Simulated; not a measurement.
Consider Al wire along [110], 17 atoms a period.

The cell holds 17 atoms: 17 Al. Cell: a = 14.880 Å, b = 15.370 Å, c = 2.701 Å, α = 90.0°, β = 90.0°, γ = 90.0°. Vacuum lies along a and b. The structure's axis is c.

```
Al
1.0
    14.88000    0.00000    0.00000
     0.00000   15.37000    0.00000
     0.00000    0.00000    2.70108
Al
17
Direct
  0.21745 0.32143 0.00000
  0.22503 0.50000 0.00000
  0.50000 0.30244 0.00000
  0.50000 0.50000 0.00000
  0.78255 0.32143 0.00000
  0.77497 0.50000 0.00000
  0.35220 0.22718 0.50000
  0.36585 0.40646 0.50000
  0.36585 0.59354 0.50000
  0.35220 0.77282 0.50000
  0.64780 0.22718 0.50000
  0.63415 0.40646 0.50000
  0.63415 0.59354 0.50000
  0.64780 0.77282 0.50000
  0.21745 0.67857 0.00000
  0.50000 0.69756 0.00000
  0.78255 0.67857 0.00000
```

Level of theory: DFT PBE, plane waves, PAW; bands of a perfect wire; PAW set soft_1. Run with cutoff 420 eV, 1×1×30 k-mesh, Fermi-Dirac occupations, smearing width 0.05 eV, PAW set soft 1.

**Question.** Predict the electronic bands.

The cell holds 51 valence electrons, an odd number, so without spin polarisation at least one band is left partly filled and the system must be a metal. Of the bands kept, 3 cross the Fermi level on this path.

Electronic bands along the path, in eV, zero at the Fermi level:

```
  point  band 23  band 24  band 25  band 26  band 27  band 28  band 29  band 30
      Γ    -1.73    -1.49    -0.79    -0.79    -0.09     0.44     0.57     0.67
halfway    -0.56    -0.33     0.03     0.28     0.37     0.82     1.08     1.25
      Z    -0.70    -0.64    -0.26     0.27     0.33     0.43     0.70     0.90
```

The run (SCF, bands and DOS, PBE, Al, 17 atoms, k-mesh 1×1×30, cutoff 420 eV) took 35 s on 4 threads of Arm Neoverse V2, shared host.

[Logs are printed without paths, hosts, clocks, repeated set-up lines and the standing remarks that a program may print on its own settings, such as how far it seeks lower states.]

[Hosts, paths, dates, database ids (printed as entryN), source tags and the programs' standing remarks are cut or masked in the printed files.]
